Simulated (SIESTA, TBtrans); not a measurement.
# 1 layer of 1T-HfS2 between Pb(111) leads, the lead typed as fcc (relaxed at zero bias, lead layers held): electron transport, first of a series, part 3 of 3

How does the conductance change along a series of junctions, the first being 1 layer of 1T-HfS2 between Pb(111) leads, the lead typed as fcc (relaxed at zero bias, lead layers held)? The current runs along the third cell vector; the first and last atoms are layers of the leads.

SIESTA 5.4.2 and TBtrans 5.4.2; PBE, numerical atomic orbitals (DZP), PseudoDojo norm-conserving files converted to PSML; Green functions with half-infinite leads (the session's first sound run).

So far, conductance (G₀): step 5 (transmission at zero bias, 15 atoms, case layers 1) 0.161. Also open channels of the lead: step 5 1.23.

## Step 7: Transmission at zero bias, 18 atoms, case layers 2

This step: PBE, numerical atomic orbitals (DZP), PseudoDojo norm-conserving files converted to PSML; Hamiltonian of the periodic cell between leads' self-energies (TBtrans 5.4.2).

Contents of TBT.fdf:

```
TS.Voltage 0 eV
TBT.HS DEV.TSHS
%block TBT.k
  14 0 0 0.0
  0 14 0 0.0
  0 0 1 0.0
%endblock TBT.k
%block TBT.Contour.line
  from -1.02 eV to 1.02 eV
  delta 0.04 eV
  method mid-rule
%endblock TBT.Contour.line
TBT.T.Bulk true
TBT.DOS.Gf true
TBT.T.Eig 0
TBT.Elecs.Eta 0.0001 eV
%include DEV.fdf
```

The run is started by

```
$ OMP_NUM_THREADS=1 mpirun -n 4 tbtrans TBT.fdf > s1.tbt0.out
```

The log of the run:

```text
[set-up: chosen lines alone; mixer, timer, moment and ruler lines and repeats of a warning are left out throughout]
                           *  WELCOME TO TBtrans  *
reinit: Reading from file TBT.fdf
reinit: System Label: DEV
tbt: Number of transport k-points = 100
tbt: Electronic temperature (reference)             =  300.0000 K
tbt: No applied bias
tbt:           >> Electrodes <<
tbt: >> Left
tbt:   Chemical shift                               =    0.000000 eV
tbt:   Electronic temperature                       =  300.000000 K
[...]
tbt:   Electronic temperature                       =  300.000000 K
tbt:   Electrode self-energy imaginary Eta          =  0.1000E-03 eV
ts:              >> TBtrans contour <<
 Left principal cell is perfect!
 Right principal cell is perfect!
Region (12): [A]-device
  [ 4 -- 15 ]
  [ 1 -- 3 ]
  [ 4 -- 5 ]
  [ 16 -- 18 ]
  [ 14 -- 15 ]
Region (6): [TRI] device region
tbt: [memory] sum of electrode and sparse: 6.282 MB
tbt: Estimated file size of DEV.TBT.nc: 6.019 MB
[...]
Currents (ensure entire Fermi function window):
Left -> Right, V [V] / I [A]:  0.00000     V /  0.00000     A
Left -> Right, V [V] / P [W]:  0.00000     V /  0.00000     W
```

Run time: 33 s. Hardware: 4 MPI ranks of Arm Neoverse V1, shared host; peak memory 0.2 GiB.

One spin. The transmission by energy, zero at the Fermi level:

```csv
energy (eV),transmission
-1.000,0.00609
-0.920,0.00450
-0.880,0.00394
-0.800,0.00316
-0.720,0.00266
-0.640,0.00236
-0.600,0.00222
-0.520,0.00211
-0.440,0.00220
-0.360,0.00264
-0.320,0.00325
-0.240,0.0100
-0.160,0.0317
-0.120,0.0260
-0.040,0.0628
0.000,0.111
0.040,0.0722
0.120,0.0828
0.160,0.116
0.200,0.132
0.240,0.107
0.320,0.124
0.360,0.101
0.440,0.0706
0.520,0.0643
0.600,0.132
0.640,0.146
0.720,0.130
0.800,0.0792
0.880,0.104
0.920,0.0837
1.000,0.161
```

The conductance is 0.0785 G0, 0.49 times that of the case layers 1. That is a thermal mean; T at the Fermi level itself gives 0.111 G0, and T(E) is not smooth near it. The layers next to the electrodes carry up to 3.5 times the density of states of their neighbours, as a mean over the energy window, which a clean join to the bulk electrodes would not give, so these densities of states aren't the junction's own. In two junctions of this kind that were run again with their own Hamiltonian in the electrode layers, the excess vanished and the conductance moved by 4 and 5 % (one of them with a smaller broadening too); single k-points can move more. Per area that is a resistance of 0.0180 Ω µm², or 16.9 fΩ m² once the contact resistance of the lead's 1.248 channels (thermal mean) is taken off.

## Step 8: T(E) at 0 V, 21 atoms, case layers 3

System of this step: 3 layers of 1T-HfS2 between Pb(111) leads, the lead typed as fcc as built, then relaxed. The cell holds 21 atoms: 12 Pb, 6 S and 3 Hf. Cell: a = 3.557 Å, b = 3.557 Å, c = 52.145 Å, α = 90.0°, β = 90.0°, γ = 60.0°. Regions: left electrode layer, 3 atoms (3 Pb); scattering region, 15 atoms (6 Pb, 6 S and 3 Hf); right electrode layer, 3 atoms (3 Pb). The structure's axis is c.

Changed here: layers 3. The self-consistent run for this step, of the same form as before, is left out; it ended after 29 cycles.

TBT.fdf is that of step 7.

The run is started by

```
$ OMP_NUM_THREADS=1 mpirun -n 4 tbtrans TBT.fdf > s2.tbt0.out
```

The log of the run:

```text
[set-up: chosen lines alone; mixer, timer, moment and ruler lines and repeats of a warning are left out throughout]
                           *  WELCOME TO TBtrans  *
reinit: Reading from file TBT.fdf
reinit: System Label: DEV
tbt: Number of transport k-points = 100
tbt: Electronic temperature (reference)             =  300.0000 K
tbt: No applied bias
tbt:           >> Electrodes <<
tbt: >> Left
tbt:   Chemical shift                               =    0.000000 eV
tbt:   Electronic temperature                       =  300.000000 K
[...]
tbt:   Electronic temperature                       =  300.000000 K
tbt:   Electrode self-energy imaginary Eta          =  0.1000E-03 eV
ts:              >> TBtrans contour <<
 Left principal cell is perfect!
 Right principal cell is perfect!
Region (15): [A]-device
  [ 4 -- 18 ]
  [ 1 -- 3 ]
  [ 4 -- 5 ]
  [ 19 -- 21 ]
  [ 17 -- 18 ]
Region (7): [TRI] device region
tbt: [memory] sum of electrode and sparse: 7.031 MB
tbt: Estimated file size of DEV.TBT.nc: 6.895 MB
[...]
Currents (ensure entire Fermi function window):
Left -> Right, V [V] / I [A]:  0.00000     V /  0.00000     A
Left -> Right, V [V] / P [W]:  0.00000     V /  0.00000     W
```

Run time: 31 s. Hardware: 4 MPI ranks; peak memory 0.21 GiB.

One spin. Table of transmission by energy, zero at the Fermi level:

```csv
energy (eV),transmission
-1.000,0.00786
-0.920,0.00304
-0.800,0.00108
-0.720,6.5e-4
-0.600,3.7e-4
-0.520,2.8e-4
-0.440,2.4e-4
-0.320,2.6e-4
-0.240,6.1e-4
-0.160,0.0104
-0.040,0.00775
0.000,0.0101
0.040,0.0409
0.080,0.0693
0.160,0.0501
0.240,0.0424
0.320,0.0215
0.400,0.0683
0.440,0.0191
0.520,0.0150
0.600,0.0521
0.640,0.154
0.720,0.0214
0.800,0.0519
0.880,0.0526
0.920,0.0348
0.960,0.0768
1.000,0.0609
```

The conductance is 0.0218 G0, 0.14 times that of the case layers 1. That is a thermal mean; T at the Fermi level itself gives 0.0101 G0, and T(E) is not smooth near it. The layers next to the electrodes carry up to 3.1 times the density of states of their neighbours, as a mean over the energy window, which a clean join to the bulk electrodes would not give, so these densities of states aren't the junction's own. In two junctions of this kind that were run again with their own Hamiltonian in the electrode layers, the excess vanished and the conductance moved by 4 and 5 % (one of them with a smaller broadening too); single k-points can move more. Per area that is a resistance of 0.0650 Ω µm².

## Step 9: T(E) at 0 V, 24 atoms, case layers 4

System of this step: 4 layers of 1T-HfS2 between Pb(111) leads, the lead typed as fcc as built, then relaxed. The cell holds 24 atoms: 12 Pb, 8 S and 4 Hf. Its edges and angles: a = 3.557 Å, b = 3.557 Å, c = 57.995 Å, α = 90.0°, β = 90.0°, γ = 60.0°. Regions: left electrode layer, 3 atoms (3 Pb); scattering region, 18 atoms (6 Pb, 8 S and 4 Hf); right electrode layer, 3 atoms (3 Pb). The structure's axis is c.

Changed here: layers 4. The self-consistent run for this step, of the same form as before, is left out; it ended after 30 cycles.

TBT.fdf is that of step 8.

The run is started by

```
$ OMP_NUM_THREADS=1 mpirun -n 4 tbtrans TBT.fdf > s3.tbt0.out
```

The log of the run:

```text
[set-up: chosen lines alone; mixer, timer, moment and ruler lines and repeats of a warning are left out throughout]
                           *  WELCOME TO TBtrans  *
reinit: Reading from file TBT.fdf
reinit: System Label: DEV
tbt: Number of transport k-points = 100
tbt: Electronic temperature (reference)             =  300.0000 K
tbt: No applied bias
tbt:           >> Electrodes <<
tbt: >> Left
tbt:   Chemical shift                               =    0.000000 eV
tbt:   Electronic temperature                       =  300.000000 K
[...]
tbt:   Electronic temperature                       =  300.000000 K
tbt:   Electrode self-energy imaginary Eta          =  0.1000E-03 eV
ts:              >> TBtrans contour <<
 Left principal cell is perfect!
 Right principal cell is perfect!
Region (18): [A]-device
  [ 4 -- 21 ]
  [ 1 -- 3 ]
  [ 4 -- 5 ]
  [ 22 -- 24 ]
  [ 20 -- 21 ]
Region (8): [TRI] device region
tbt: [memory] sum of electrode and sparse: 7.803 MB
tbt: Estimated file size of DEV.TBT.nc: 7.771 MB
[...]
Currents (ensure entire Fermi function window):
Left -> Right, V [V] / I [A]:  0.00000     V /  0.00000     A
Left -> Right, V [V] / P [W]:  0.00000     V /  0.00000     W
```

Run time: 34 s. Hardware: 4 MPI ranks; peak memory 0.22 GiB.

One spin. Transmission against energy, zero at the Fermi level:

```csv
energy (eV),transmission
-1.000,0.0714
-0.920,0.0147
-0.880,0.00587
-0.800,0.00147
-0.720,5.4e-4
-0.640,2.4e-4
-0.600,1.7e-4
-0.520,9.9e-5
-0.440,6.3e-5
-0.360,4.5e-5
-0.320,4.1e-5
-0.240,5.8e-5
-0.160,8.0e-4
-0.120,0.00645
-0.040,9.7e-4
0.000,8.5e-4
0.040,0.00303
0.080,0.0309
0.120,0.0119
0.160,0.00250
0.240,0.00940
0.320,0.00412
0.360,0.0141
0.440,0.0638
0.520,0.00278
0.600,0.0607
0.640,0.0231
0.720,0.00432
0.800,0.00824
0.880,0.0389
0.920,0.0222
1.000,0.0347
```

The conductance is 0.00335 G0, 0.021 times that of the case layers 1. That is a thermal mean; T at the Fermi level itself gives 8.5e-4 G0, and T(E) is not smooth near it. The layers next to the electrodes carry up to 3.4 times the density of states of their neighbours, as a mean over the energy window, which a clean join to the bulk electrodes would not give, so these densities of states aren't the junction's own. In two junctions of this kind that were run again with their own Hamiltonian in the electrode layers, the excess vanished and the conductance moved by 4 and 5 % (one of them with a smaller broadening too); single k-points can move more. Per area that is a resistance of 0.422 Ω µm².

## Step 10: Transmission at zero bias, 27 atoms, case layers 5

System of this step: 5 layers of 1T-HfS2 between Pb(111) leads, the lead typed as fcc as built, then relaxed. The cell holds 27 atoms: 12 Pb, 10 S and 5 Hf. Its edges and angles: a = 3.557 Å, b = 3.557 Å, c = 63.845 Å, α = 90.0°, β = 90.0°, γ = 60.0°. Regions: left electrode layer, 3 atoms (3 Pb); scattering region, 21 atoms (6 Pb, 10 S and 5 Hf); right electrode layer, 3 atoms (3 Pb). The structure's axis is c.

Changed here: layers 5. The self-consistent run for this step, of the same form as before, is left out; it ended after 32 cycles.

TBT.fdf is that of step 9.

The run is started by

```
$ OMP_NUM_THREADS=1 mpirun -n 4 tbtrans TBT.fdf > s4.tbt0.out
```

The log of the run:

```text
[set-up: chosen lines alone; mixer, timer, moment and ruler lines and repeats of a warning are left out throughout]
                           *  WELCOME TO TBtrans  *
reinit: Reading from file TBT.fdf
reinit: System Label: DEV
tbt: Number of transport k-points = 100
tbt: Electronic temperature (reference)             =  300.0000 K
tbt: No applied bias
tbt:           >> Electrodes <<
tbt: >> Left
tbt:   Chemical shift                               =    0.000000 eV
tbt:   Electronic temperature                       =  300.000000 K
[...]
tbt:   Electronic temperature                       =  300.000000 K
tbt:   Electrode self-energy imaginary Eta          =  0.1000E-03 eV
ts:              >> TBtrans contour <<
 Left principal cell is perfect!
 Right principal cell is perfect!
Region (21): [A]-device
  [ 4 -- 24 ]
  [ 1 -- 3 ]
  [ 4 -- 5 ]
  [ 25 -- 27 ]
  [ 23 -- 24 ]
Region (9): [TRI] device region
tbt: [memory] sum of electrode and sparse: 8.515 MB
tbt: Estimated file size of DEV.TBT.nc: 8.647 MB
[...]
Currents (ensure entire Fermi function window):
Left -> Right, V [V] / I [A]:  0.00000     V /  0.00000     A
Left -> Right, V [V] / P [W]:  0.00000     V /  0.00000     W
```

Wall time 34 s (4 MPI ranks); peak memory 0.22 GiB.

One spin. The transmission by energy, zero at the Fermi level:

energy (eV), log10 transmission and a bar from the least value:
```
   -1.000       -1.9 #########################
   -0.920       -1.7 ##########################
   -0.880       -1.2 ##############################
   -0.800       -2.2 ######################
   -0.720       -3.1 ###############
   -0.640       -3.7 ###########
   -0.600       -3.9 #########
   -0.520       -4.3 ######
   -0.440       -4.6 ###
   -0.360       -4.9 #
   -0.320       -5.0 
   -0.240       -5.1 
   -0.160       -3.9 #########
   -0.120       -3.1 ###############
   -0.040       -4.0 ########
    0.000       -4.1 ########
    0.040       -3.7 ###########
    0.080       -1.7 ##########################
    0.120       -2.0 #######################
    0.160       -3.4 #############
    0.240       -2.5 ####################
    0.320       -2.3 #####################
    0.360       -3.0 ################
    0.440       -2.3 #####################
    0.480       -1.7 ##########################
    0.520       -2.1 #######################
    0.600       -2.0 #######################
    0.640       -2.4 #####################
    0.720       -2.8 ##################
    0.800       -1.6 ###########################
    0.840       -1.5 ###########################
    0.880       -1.8 #########################
    0.920       -2.4 #####################
    0.960       -1.2 ##############################
    1.000       -1.8 #########################
```

The conductance is 0.00102 G0, 0.0063 times that of the case layers 1. That is a thermal mean; T at the Fermi level itself gives 8.3e-5 G0, and T(E) is not smooth near it. The layers next to the electrodes carry up to 8.1 times the density of states of their neighbours, as a mean over the energy window, which a clean join to the bulk electrodes would not give, so these densities of states aren't the junction's own. In two junctions of this kind that were run again with their own Hamiltonian in the electrode layers, the excess vanished and the conductance moved by 4 and 5 % (one of them with a smaller broadening too); single k-points can move more. One point of the energy grid, at +0.08 eV, carries about 82 % of the thermally weighted sum, so the grid doesn't resolve T(E) there and the value is uncertain. Per area that is a resistance of 1.39 Ω µm².

## Step 11: Transmission at zero bias, 30 atoms, case layers 6

System of this step: 6 layers of 1T-HfS2 between Pb(111) leads, the lead typed as fcc as built, then relaxed. The cell holds 30 atoms: 12 Pb, 12 S and 6 Hf. Cell: a = 3.557 Å, b = 3.557 Å, c = 69.695 Å, α = 90.0°, β = 90.0°, γ = 60.0°. Regions: left electrode layer, 3 atoms (3 Pb); scattering region, 24 atoms (6 Pb, 12 S and 6 Hf); right electrode layer, 3 atoms (3 Pb). The structure's axis is c.

Changed here: layers 6. The self-consistent run for this step, of the same form as before, is left out; it ended after 37 cycles.

TBT.fdf is that of step 10.

The run is started by

```
$ OMP_NUM_THREADS=1 mpirun -n 4 tbtrans TBT.fdf > s5.tbt0.out
```

The log of the run:

```text
[set-up: chosen lines alone; mixer, timer, moment and ruler lines and repeats of a warning are left out throughout]
                           *  WELCOME TO TBtrans  *
reinit: Reading from file TBT.fdf
reinit: System Label: DEV
tbt: Number of transport k-points = 100
tbt: Electronic temperature (reference)             =  300.0000 K
tbt: No applied bias
tbt:           >> Electrodes <<
tbt: >> Left
tbt:   Chemical shift                               =    0.000000 eV
tbt:   Electronic temperature                       =  300.000000 K
[...]
tbt:   Electronic temperature                       =  300.000000 K
tbt:   Electrode self-energy imaginary Eta          =  0.1000E-03 eV
ts:              >> TBtrans contour <<
 Left principal cell is perfect!
 Right principal cell is perfect!
Region (24): [A]-device
  [ 4 -- 27 ]
  [ 1 -- 3 ]
  [ 4 -- 5 ]
  [ 28 -- 30 ]
  [ 26 -- 27 ]
Region (10): [TRI] device region
tbt: [memory] sum of electrode and sparse: 9.296 MB
tbt: Estimated file size of DEV.TBT.nc: 9.522 MB
[...]
Currents (ensure entire Fermi function window):
Left -> Right, V [V] / I [A]:  0.00000     V /  0.00000     A
Left -> Right, V [V] / P [W]:  0.00000     V /  0.00000     W
```

It took 38 s on 4 MPI ranks; peak memory 0.23 GiB.

One spin. The transmission by energy, zero at the Fermi level:

energy (eV), log10 transmission and a bar from the least value:
```
   -1.000       -1.7 ###########################
   -0.920       -2.1 ########################
   -0.880       -2.3 #######################
   -0.800       -1.5 ############################
   -0.720       -2.8 ####################
   -0.640       -3.8 #############
   -0.600       -4.2 ###########
   -0.520       -4.7 #######
   -0.440       -5.2 #####
   -0.360       -5.5 ##
   -0.320       -5.7 #
   -0.240       -5.9 
   -0.160       -5.0 ######
   -0.120       -4.1 ###########
   -0.040       -4.9 ######
    0.000       -5.0 ######
    0.040       -4.6 ########
    0.120       -2.4 ######################
    0.160       -2.9 ###################
    0.240       -3.1 #################
    0.320       -2.7 ####################
    0.360       -2.8 ####################
    0.440       -2.6 #####################
    0.480       -1.2 ##############################
    0.520       -2.6 #####################
    0.600       -2.2 ########################
    0.640       -1.2 ##############################
    0.720       -2.9 ###################
    0.800       -2.3 #######################
    0.880       -1.4 #############################
    0.920       -1.9 #########################
    1.000       -2.2 ########################
```

The conductance is 1.3e-4 G0, 8.2e-4 times that of the case layers 1. That is a thermal mean; T at the Fermi level itself gives 9.5e-6 G0, and T(E) is not smooth near it. The layers next to the electrodes carry up to 9.5 times the density of states of their neighbours, as a mean over the energy window, which a clean join to the bulk electrodes would not give, so these densities of states aren't the junction's own. In two junctions of this kind that were run again with their own Hamiltonian in the electrode layers, the excess vanished and the conductance moved by 4 and 5 % (one of them with a smaller broadening too); single k-points can move more. Per area that is a resistance of 10.7 Ω µm².

## Step 12: Comparing the runs

Results by setting:

```csv
case,conductance (G₀)
layers 1,0.1606
layers 2,0.07848
layers 3,0.02177
layers 4,0.003347
layers 5,0.001017
layers 6,1.32e-4
```

The runs together. Table of transmission by energy, zero at the Fermi level:

```csv
energy (eV),layers 1,layers 2,layers 3,layers 4,layers 5,layers 6
-1.000,0.0340,0.00609,0.00786,0.0714,0.0134,0.0193
-0.920,0.0338,0.00450,0.00304,0.0147,0.0211,0.00718
-0.840,0.0347,0.00350,0.00146,0.00276,0.0421,0.00975
-0.760,0.0357,0.00288,8.3e-4,8.6e-4,0.00202,0.0157
-0.680,0.0366,0.00249,5.2e-4,3.5e-4,3.9e-4,4.3e-4
-0.600,0.0373,0.00222,3.7e-4,1.7e-4,1.2e-4,7.0e-5
-0.520,0.0427,0.00211,2.8e-4,9.9e-5,4.8e-5,1.9e-5
-0.440,0.0540,0.00220,2.4e-4,6.3e-5,2.3e-5,7.0e-6
-0.360,0.0809,0.00264,2.3e-4,4.5e-5,1.3e-5,3.1e-6
-0.280,0.0837,0.00478,3.4e-4,4.2e-5,8.1e-6,1.6e-6
-0.200,0.0971,0.0283,0.00185,1.4e-4,1.8e-5,1.8e-6
-0.120,0.122,0.0260,0.0293,0.00645,8.5e-4,7.8e-5
-0.040,0.147,0.0628,0.00775,9.7e-4,9.4e-5,1.2e-5
0.000,0.160,0.111,0.0101,8.5e-4,8.3e-5,9.5e-6
0.040,0.175,0.0722,0.0409,0.00303,2.0e-4,2.3e-5
0.120,0.196,0.0828,0.0590,0.0119,0.00929,0.00437
0.200,0.184,0.132,0.0336,0.00459,6.9e-4,1.1e-4
0.280,0.159,0.118,0.0385,0.00627,0.00125,0.00122
0.360,0.142,0.101,0.0179,0.0141,9.6e-4,0.00166
0.440,0.175,0.0706,0.0191,0.0638,0.00473,0.00270
0.520,0.281,0.0643,0.0150,0.00278,0.00814,0.00241
0.600,0.229,0.132,0.0521,0.0607,0.00930,0.00649
0.680,0.210,0.107,0.0806,0.0262,0.00355,9.6e-4
0.760,0.186,0.121,0.0215,0.00199,4.4e-4,1.8e-4
0.840,0.209,0.0753,0.0379,0.0266,0.0315,0.00905
0.920,0.291,0.0837,0.0348,0.0222,0.00427,0.0119
1.000,0.264,0.161,0.0609,0.0347,0.0156,0.00652
```

## Step 13: The series

This step: conductance over a series of junctions (SIESTA post-processed).

The members are gathered to read the trend.

The conductance by layers:

```csv
layers,"conductance (G0 = 2e²/h, a cell)"
1.00,0.161
2.00,0.0785
3.00,0.0218
4.00,0.00335
5.00,0.00102
6.00,1.3e-4
```

## Step 14: Outcome

```
conductance, layers 1                                                                : 0.161 G₀
conductance, layers 6                                                                : 1.3e-4 G₀
largest force component left on a free atom in the relaxation shown, at its settings : 0.0440 eV/Å
```

**Reading.** The conductance goes from 0.161 to 1.3e-4 G0 as the number of layers goes from 1 to 6, falling at every step. Narrow spikes of T(E) on this mesh rule some members, so no decay constant is fitted. In the case layers 1 the junction passes 13 % of what the lead's channels allow. In the case layers 5 T(E) doesn't run one way near the Fermi level; it lies from 8.3e-5 to 0.019 within 0.08 eV. The transverse mesh and the energy step were not refined, so the conductance is not shown to be converged. The join to the bulk electrodes is poor in 6 of the transmission runs shown, as the density of states beside them shows, so differences of a few per cent between cases aren't significant. No dispersion term is used, so the spacings between layers rest largely on the typed start and the fixed cell length. The barrier is strained to the lead's lattice, with one termination and registry; semilocal functionals give it too small a gap. Spin-orbit coupling is left out. Of the session's 25 records, 14 are not shown: repeated electrode runs and relaxations, cycles of the same form as earlier ones, some side tests of settings, or summaries that rest on unsound runs.

[Logs are printed without paths, hosts, clocks, repeated set-up lines and the standing remarks that a program may print on its own settings, such as how far it seeks lower states.]

[Hosts, paths, dates, database ids (printed as entryN), source tags and the programs' standing remarks are cut or masked in the printed files.]

[The hand estimate by Mott's formula is printed only where it lies within 25 % of the full integral.]
